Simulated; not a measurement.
## SiTe2 monolayer (1T): energy less the reference against strain, fitted and tested on a withheld row

System: SiTe2 monolayer (1T), 1 Si and 2 Te in the cell. From the study “SiTe2 monolayer (1T) under biaxial strain in the plane of the sheet”.

Method: DFT PBEsol, scalar-relativistic, plane waves, PAW; PAW set soft_1. Settings shared by all rows: cutoff 420 eV, 15×15×1 k-mesh. Spin-orbit coupling is left out, which can matter for the heavy elements here. The starting cell was built on a prototype and not taken from a measurement. The PAW files were made for PBE; the program adapts parts of them to the functional of the run, but their partial waves stay those of PBE, an approximation that was not tested in this session. Only the zone centre was solved, so an instability at another wavevector cannot show here.

Energies are extrapolated to zero smearing, and E0 is that at rest; the cell is clamped and the atoms are relaxed; all runs use 15×15×1 k points and Methfessel-Paxton smearing of 0.2 eV.

Results; the value marked ? is withheld:

```
strain (%)  energy less the reference (meV/atom)
        -3                                 24.16
        -2                                 10.52
        -1                                  2.58
         0                                  0.00
         1                                  2.39
         2                                  9.37
         3                                 20.53
         4                                 35.50
         5                                     ?
```

Q: What energy less the reference should the row at strain = 5 % hold? Fit a suitable law to the other rows.

**Law.** Counted from rest, the energy starts with the square of the strain, and a cubic term holds the first anharmonic part. In symbols, E = c2 x² + c3 x³, x in %, with energy less the reference in meV/atom.

**Fit.** Least squares on 7 rows gives c2 = 2.4849 and c3 = -0.066852.

```
strain (%)  computed     fit  computed − fit
        -3     24.16  24.169          -0.009
        -2     10.52  10.474           0.046
        -1      2.58   2.552           0.028
         1      2.39   2.418          -0.028
         2      9.37   9.405          -0.035
         3     20.53  20.559          -0.029
         4     35.50  35.480           0.020
```

The cubic term is negative, so stretching costs less than compression of the same size.

**Prediction.** At strain = 5 % the law predicts 53.766 meV/atom. The computed value is 53.91 meV/atom, 0.144 above the prediction. The row lies beyond the fitted rows, so this is an extrapolation. The miss is 4.8 times the rms residual of the fit, 0.030.

Measured cost of this study's runs, whether or not they are used above (PBEsol, SiTe2, 3 atoms, k-mesh 15×15×1, cutoff 420 eV), all on 8 threads of Arm Neoverse V2, shared host:

| run | runs | wall time |
| --- | --- | --- |
| cell relaxation | 2 | 8.5 to 12 s each |
| DFPT phonons | 9 | 41 to 49 s each |
| relaxation of atoms | 8 | 6.8 to 9.6 s each |

[Logs are printed without paths, hosts, clocks, repeated set-up lines and the standing remarks that a program may print on its own settings, such as how far it seeks lower states.]

[Hosts, paths, dates, database ids (printed as entryN), source tags and the programs' standing remarks are cut or masked in the printed files.]
